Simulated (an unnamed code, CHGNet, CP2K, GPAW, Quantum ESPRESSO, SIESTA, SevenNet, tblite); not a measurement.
# SIESTA on random cubic perovskite-type alloy of BaTiO3 and PbTiO3 (40 atoms): settings against a plane-wave reference, part 2 of 2

Aim: run random cubic perovskite-type alloy of BaTiO3 and PbTiO3 (40 atoms) in SIESTA and see how near its forces come to a plane-wave reference.

Program: SIESTA 5.4.2; the method stands at each step. Banners, paths, timers and routine set-up lines are dropped from the logs unmarked, and long logs keep their key lines alone; longer cuts are marked. The potentials were converted by us to PSML.

So far. Step 3 (PBE, SZP, shift 0.01 Ry, mesh 500 Ry): Against the first run (18 %), the force difference from the reference is 29 % (26 SCF steps against 15), with 408 basis functions against 572: the smaller basis costs accuracy. Step 4 (PBE, SZ, shift 0.02 Ry, mesh 500 Ry): Against the first run (18 %), the force difference from the reference is 99 % (24 SCF steps against 15).

### Step 5. PBE, SZ, shift 0.01 Ry, mesh 500 Ry

Method: Kohn-Sham DFT, PBE, PseudoDojo 0.4.1 norm-conserving pseudopotentials (converted to PSML), numerical atomic orbitals (SZ), diagonalisation.

Contents of input.fdf:

```
SystemLabel cell
NumberOfAtoms 40
NumberOfSpecies 4
%block ChemicalSpeciesLabel
  1 82 Pb
  2 22 Ti
  3 8 O
  4 56 Ba
%endblock ChemicalSpeciesLabel
LatticeConstant 1.0 Ang
%block LatticeVectors
  7.97000 0.00000 0.00000
  0.00000 7.97000 0.00000
  0.00000 0.00000 7.97000
%endblock LatticeVectors
PAO.BasisSize SZ
PAO.EnergyShift 0.01 Ry
XC.Functional GGA
XC.Authors PBE
MeshCutoff 500 Ry
%block kgrid_Monkhorst_Pack
  1 0 0 0.0
  0 1 0 0.0
  0 0 1 0.0
%endblock kgrid_Monkhorst_Pack
SolutionMethod diagon
OccupationFunction FD
ElectronicTemperature 580 K
SCF.Mixer.Method Pulay
SCF.Mixer.Weight 0.15
SCF.Mixer.History 8
SCF.Mix Hamiltonian
MaxSCFIterations 300
SCF.DM.Tolerance 1e-04
SCF.H.Tolerance 1.0e-3 eV
WriteForces T
Write.HirshfeldPop T
Write.VoronoiPop T
Write.DM F
Write.H F
XML.Write F
AtomicCoordinatesFormat Fractional
%block AtomicCoordinatesAndAtomicSpecies
[... 40 atom lines left out: the same atoms as in the first run ...]
%endblock AtomicCoordinatesAndAtomicSpecies
```

The run is started by

```bash
> OMP_NUM_THREADS=1 siesta < input.fdf > output.txt
```

Log:

```text
Version         : 5.4.2
reinit: System Name:
reinit: System Label: cell
initatom: Reading input for the pseudopotentials and atomic orbitals ----------
Species number:   1 Atomic number:   82 Label: Pb
Species number:   2 Atomic number:   22 Label: Ti
Species number:   3 Atomic number:    8 Label: O
Species number:   4 Atomic number:   56 Label: Ba
Ground state valence configuration (from tables):   6s02  6p02  6d00  5f00
Ground state valence configuration (from tables):   4s02  4p00  3d02  4f00
Ground state valence configuration (from tables):   2s02  2p04  3d00  4f00
Ground state valence configuration (from tables):   6s02  6p00  5d00  4f00
---- Processing specs for species: Pb
GGA--PBE XC_GGA_X_PBE--XC_GGA_C_PBE pb
[... lines left out ...]
stepf: Fermi-Dirac step function
        iscf     Eharris(eV)        E_KS(eV)     FreeEng(eV)     dDmax    Ef(eV) dHmax(eV)
[... lines left out ...]
SCF Convergence by DM+H criterion
[... lines left out ...]
SCF cycle converged after 27 iterations
[... lines left out ...]
   Max    3.714102
[... lines left out ...]
   Max    3.714102    constrained
Stress tensor Voigt[x,y,z,yz,xz,xy] (kbar):       44.73       50.64       39.46       -0.02        0.16       -3.36
[... lines left out ...]
siesta: FreeEng =    -34411.876597
[... lines left out ...]
siesta:   Exch.-corr. =   -7661.787115
siesta:  Ion-electron =  -32158.617215
siesta:       Ion-ion =  -19720.072974
siesta:         Total =  -34411.876168
siesta:         Fermi =      -4.387393
siesta: Stress tensor (static) (eV/Ang**3):
siesta:     0.027917   -0.002098    0.000100
siesta:    -0.002098    0.031607   -0.000011
siesta:     0.000100   -0.000011    0.024631
siesta: Cell volume =        506.261573 Ang**3
siesta: Pressure (static):
siesta:                Solid            Molecule  Units
siesta:          -0.00030552         -0.00063475  Ry/Bohr**3
siesta:          -0.02805163         -0.05827977  eV/Ang**3
siesta:         -44.94366861        -93.37448462  kBar
    Orbital volume contribution        =          11.362720 eV
    (Free)E + p_basis*V_orbitals       =      -34400.513877 eV
    (Free)Eharris+ p_basis*V_orbitals  =      -34400.513877 eV
Hirshfeld Atomic Populations:
Atom #   charge [q] valence [e]  Species
     1     0.527418   13.472582  Pb
     2     0.466613   11.533387  Ti
     3    -0.360777    6.360777  O
     4    -0.325320    6.325320  O
     5    -0.334169    6.334169  O
     6     0.531673   13.468327  Pb
     7     0.469116   11.530884  Ti
[...]
11     0.609391    9.390609  Ba
    12     0.473441   11.526559  Ti
[...]
16     0.549660   13.450340  Pb
[...]
26     0.596758    9.403242  Ba
[...]
31     0.648087    9.351913  Ba
[...]
--------------------
 Total    -0.000013
Voronoi Atomic Populations:
Atom #   charge [q] valence [e]  Species
[...]
16     0.436200   13.563800  Pb
[...]
21     0.443363   13.556637  Pb
[...]
31     0.388616    9.611384  Ba
    32     0.408930   11.591070  Ti
[...]
36     0.393733    9.606267  Ba
    37     0.406336   11.593664  Ti
[...]
39    -0.286875    6.286875  O
    40    -0.268681    6.268681  O
--------------------
 Total    -0.000013
```

Against the reference:

* r.m.s. force component: 0.8555 eV/Å
* r.m.s. difference of force components: 471.1 meV/Å
* longest difference of force vectors: 2394 meV/Å
* force difference over r.m.s. force: 90.08 %
* slope of forces against the reference's: 1.432
* correlation of force components: 0.8755
* gap (highest filled to lowest empty level): 0.8899 eV
* gap difference: -0.5337 eV
* pressure: -4.494 GPa
* pressure difference: -7.896 GPa

This is a coarse setting, run to see what it loses.

Against the first run (18 %), the force difference from the reference is 90 % (27 SCF steps against 15), with 232 basis functions against 572: the smaller basis costs accuracy.

### Step 6. PBE, TZP, shift 0.01 Ry, mesh 500 Ry

Method: Kohn-Sham DFT, PBE, PseudoDojo 0.4.1 norm-conserving pseudopotentials (converted to PSML), numerical atomic orbitals (TZP), diagonalisation.

Changes to input.fdf since step 5:

```diff
@@ -15,3 +15,3 @@
 %endblock LatticeVectors
-PAO.BasisSize SZ
+PAO.BasisSize TZP
 PAO.EnergyShift 0.01 Ry
```

The run is started by

```bash
> OMP_NUM_THREADS=1 mpirun -np 2 siesta < input.fdf > output.txt
```

Log:

```text
Version         : 5.4.2
reinit: System Name:
reinit: System Label: cell
initatom: Reading input for the pseudopotentials and atomic orbitals ----------
Species number:   1 Atomic number:   82 Label: Pb
Species number:   2 Atomic number:   22 Label: Ti
Species number:   3 Atomic number:    8 Label: O
Species number:   4 Atomic number:   56 Label: Ba
[... lines left out ...]
SCF Convergence by DM+H criterion
[... lines left out ...]
SCF cycle converged after 17 iterations
[... lines left out ...]
   Max    2.385018
[... lines left out ...]
   Max    2.385018    constrained
Stress tensor Voigt[x,y,z,yz,xz,xy] (kbar):      -28.76      -24.39      -32.58       -0.14        0.37       -1.58
[... lines left out ...]
siesta: FreeEng =    -34466.343449
[... lines left out ...]
siesta:         Fermi =      -6.139275
[... lines left out ...]
siesta:          28.57571957        -19.06689431  kBar
[... lines left out ...]
     4    -0.303581    6.303581  O
     5    -0.313737    6.313737  O
     6     0.575082   13.424918  Pb
     7     0.447002   11.552998  Ti
[...]
11     0.327128    9.672872  Ba
    12     0.457578   11.542422  Ti
[...]
16     0.620769   13.379231  Pb
[...]
26     0.316107    9.683893  Ba
[...]
31     0.370057    9.629943  Ba
[...]
--------------------
 Total     0.000003
Voronoi Atomic Populations:
Atom #   charge [q] valence [e]  Species
[...]
16     0.621749   13.378251  Pb
[...]
21     0.621071   13.378929  Pb
[...]
31     0.359520    9.640480  Ba
    32     0.561184   11.438816  Ti
[...]
36     0.363320    9.636680  Ba
    37     0.557433   11.442567  Ti
[...]
39    -0.366514    6.366514  O
    40    -0.341818    6.341818  O
--------------------
 Total     0.000003
```

Compared with the plane-wave run:

| Item | Value |
| --- | --- |
| r.m.s. force component | 0.595 eV/Å |
| r.m.s. difference of force components | 104.8 meV/Å |
| longest difference of force vectors | 590.4 meV/Å |
| force difference over r.m.s. force | 20.04 % |
| slope of forces against the reference's | 1.127 |
| correlation of force components | 0.9907 |
| gap (highest filled to lowest empty level) | 1.265 eV |
| gap difference | -0.1585 eV |
| pressure | 2.858 GPa |
| pressure difference | -0.5441 GPa |

Against the first run (18 %), the force difference from the reference is 20 %, with 736 basis functions against 572: size alone doesn't set the difference here.

The difference per atom is largest on Ti (0.30 eV/Å on average, against 0.11 on O).

### Step 7. PBE, DZ, shift 0.01 Ry, mesh 500 Ry

Method: Kohn-Sham DFT, PBE, PseudoDojo 0.4.1 norm-conserving pseudopotentials (converted to PSML), numerical atomic orbitals (DZ), diagonalisation.

Changes to input.fdf since step 6:

```diff
@@ -15,3 +15,3 @@
 %endblock LatticeVectors
-PAO.BasisSize TZP
+PAO.BasisSize DZ
 PAO.EnergyShift 0.01 Ry
```

The run is started by

```bash
> OMP_NUM_THREADS=1 siesta < input.fdf > output.txt
```

Log:

```text
Version         : 5.4.2
reinit: System Name:
reinit: System Label: cell
initatom: Reading input for the pseudopotentials and atomic orbitals ----------
Species number:   1 Atomic number:   82 Label: Pb
Species number:   2 Atomic number:   22 Label: Ti
Species number:   3 Atomic number:    8 Label: O
Species number:   4 Atomic number:   56 Label: Ba
Ground state valence configuration (from tables):   6s02  6p02  6d00  5f00
Ground state valence configuration (from tables):   4s02  4p00  3d02  4f00
Ground state valence configuration (from tables):   2s02  2p04  3d00  4f00
Ground state valence configuration (from tables):   6s02  6p00  5d00  4f00
---- Processing specs for species: Pb
GGA--PBE XC_GGA_X_PBE--XC_GGA_C_PBE pb
[... lines left out ...]
stepf: Fermi-Dirac step function
        iscf     Eharris(eV)        E_KS(eV)     FreeEng(eV)     dDmax    Ef(eV) dHmax(eV)
[... lines left out ...]
SCF Convergence by DM+H criterion
[... lines left out ...]
SCF cycle converged after 16 iterations
[... lines left out ...]
   Max    2.514430
[... lines left out ...]
   Max    2.514430    constrained
Stress tensor Voigt[x,y,z,yz,xz,xy] (kbar):       23.82       28.57       21.71       -0.32        0.16       -2.26
[... lines left out ...]
siesta: FreeEng =    -34450.925004
[... lines left out ...]
siesta:   Exch.-corr. =   -7557.163330
siesta:  Ion-electron =  -31173.760574
siesta:       Ion-ion =  -19720.072974
siesta:         Total =  -34450.924961
siesta:         Fermi =      -5.930440
siesta: Stress tensor (static) (eV/Ang**3):
siesta:     0.014864   -0.001409    0.000098
siesta:    -0.001409    0.017833   -0.000201
siesta:     0.000098   -0.000201    0.013548
siesta: Cell volume =        506.261573 Ang**3
siesta: Pressure (static):
siesta:                Solid            Molecule  Units
siesta:          -0.00016789         -0.00050900  Ry/Bohr**3
siesta:          -0.01541517         -0.04673460  eV/Ang**3
siesta:         -24.69783184        -74.87709003  kBar
    Orbital volume contribution        =          15.325785 eV
    (Free)E + p_basis*V_orbitals       =      -34435.599219 eV
    (Free)Eharris+ p_basis*V_orbitals  =      -34435.599219 eV
Hirshfeld Atomic Populations:
Atom #   charge [q] valence [e]  Species
     1     0.605224   13.394776  Pb
     2     0.447104   11.552896  Ti
     3    -0.334303    6.334303  O
     4    -0.314081    6.314081  O
     5    -0.324713    6.324713  O
     6     0.606599   13.393401  Pb
     7     0.443588   11.556412  Ti
[...]
11     0.405596    9.594404  Ba
    12     0.455979   11.544021  Ti
[...]
16     0.651907   13.348093  Pb
[...]
26     0.392540    9.607460  Ba
[...]
31     0.437276    9.562724  Ba
[...]
--------------------
 Total    -0.000014
Voronoi Atomic Populations:
Atom #   charge [q] valence [e]  Species
[...]
16     0.646499   13.353501  Pb
[...]
21     0.650707   13.349293  Pb
[...]
31     0.403321    9.596679  Ba
    32     0.543263   11.456737  Ti
[...]
36     0.407980    9.592020  Ba
    37     0.538071   11.461929  Ti
[...]
39    -0.378482    6.378482  O
    40    -0.353276    6.353276  O
--------------------
 Total    -0.000014
```

Numbers from this run, and their distance from the reference:

- r.m.s. force component: 0.6363 eV/Å
- r.m.s. difference of force components: 178.1 meV/Å
- longest difference of force vectors: 812.4 meV/Å
- force difference over r.m.s. force: 34.05 %
- slope of forces against the reference's: 1.182
- correlation of force components: 0.9716
- gap (highest filled to lowest empty level): 1.153 eV
- gap difference: -0.2707 eV
- pressure: -2.47 GPa
- pressure difference: -5.872 GPa

This is a coarse setting, run to see what it loses.

Against the first run (18 %), the force difference from the reference is 34 %, with 396 basis functions against 572: the smaller basis costs accuracy.

The difference per atom is largest on Ti (0.56 eV/Å on average, against 0.18 on O).

### Step 8. Side by side

Differences are against the plane-wave reference, forces as r.m.s. over components; share is that over the reference's r.m.s. force, slope the least-squares factor from reference forces to these. Total energies of different programs have different zeros and aren't compared.

| run | Δ force, r.m.s. (meV/Å) | share (%) | slope | Δ pressure (GPa) | Δ gap (eV) | cores |
| --- | --- | --- | --- | --- | --- | --- |
| reference | - | - | - | - | - | 2 |
| SIESTA PBE, DZP, shift 0.01 Ry, mesh 500 Ry | 92.3 | 17.6 | 1.131 | 0.032 | -0.167 | 2 |
| SIESTA PBE, SZP, shift 0.01 Ry, mesh 500 Ry (coarse) | 151 | 28.9 | 1.213 | 2.71 | -0.301 | 1 |
| SIESTA PBE, SZ, shift 0.02 Ry, mesh 500 Ry (coarse) | 519 | 99.2 | 1.421 | -20.8 | -0.483 | 1 |
| SIESTA PBE, SZ, shift 0.01 Ry, mesh 500 Ry (coarse) | 471 | 90.1 | 1.432 | -7.90 | -0.534 | 1 |
| SIESTA PBE, TZP, shift 0.01 Ry, mesh 500 Ry | 105 | 20.0 | 1.127 | -0.544 | -0.159 | 2 |
| SIESTA PBE, DZ, shift 0.01 Ry, mesh 500 Ry (coarse) | 178 | 34.1 | 1.182 | -5.87 | -0.271 | 1 |

Rows marked coarse were listed beforehand as settings not expected to be converged; some can still land near the reference.

Further runs of this program without a result: SIESTA PBE, SZ, shift 0.02 Ry, mesh 500 Ry, order-N, radius 6.5 Å, eta -2.92 eV (stopped at the start); SIESTA PBE, SZ, shift 0.02 Ry, mesh 500 Ry, order-N, radius 4.5 Å, eta -2.92 eV (stopped at the start).

### Step 9. Summary of results

| Property | Result |
| --- | --- |
| nearest in forces | SIESTA PBE, DZP, shift 0.01 Ry, mesh 500 Ry, 18 % |

The PBE runs in local orbitals, coarse settings apart, differ by 18 % (SIESTA PBE, DZP, shift 0.01 Ry, mesh 500 Ry) to 20 % (SIESTA PBE, TZP, shift 0.01 Ry, mesh 500 Ry); basis, grid and potentials can all enter. Runs with settings chosen to be coarse differ by 29 % (SIESTA PBE, SZP, shift 0.01 Ry, mesh 500 Ry) to 99 % (SIESTA PBE, SZ, shift 0.02 Ry, mesh 500 Ry), their programs' other errors included. SIESTA PBE, DZ, shift 0.01 Ry, mesh 500 Ry comes at 34 %; its pressure misses by -5.9 GPa. SIESTA PBE, SZP, shift 0.01 Ry, mesh 500 Ry stiffens the forces by a factor of 1.21 while following their directions (correlation 0.987). At the same functional, gaps differ from the reference's 1.42 eV by between -0.53 and -0.16 eV. These are spacings on the run's k-points, which needn't hold the band edges. In pressure, SIESTA PBE, SZ, shift 0.02 Ry, mesh 500 Ry misses by -20.8 GPa, at the same functional. The reference's pressure holds the uncorrected Pulay stress of its 60 Ry basis, so small pressure differences, and their order, may be the reference's own error. The host structure and its lattice constant were typed by rule, without a check against the phase diagram. The reference's pressure of 3.4 GPa belongs to a cell and atoms that aren't relaxed at this level. The electronic-structure runs sample only Γ, in a cell whose shortest periodic width is 8 Å. Spin–orbit coupling is left out, which matters for the levels of the heavy elements.

[Also dropped from logs without a mark: logging warnings of Python, and SIESTA's first energy breakdown and zero terms.]

[Logs are printed without paths, hosts, clocks, repeated set-up lines and the standing remarks that a program may print on its own settings, such as how far it seeks lower states.]

[Hosts, paths, dates, database ids (printed as entryN), source tags and the programs' standing remarks are cut or masked in the printed files.]

[This study's Quantum ESPRESSO runs used version 7.5.]
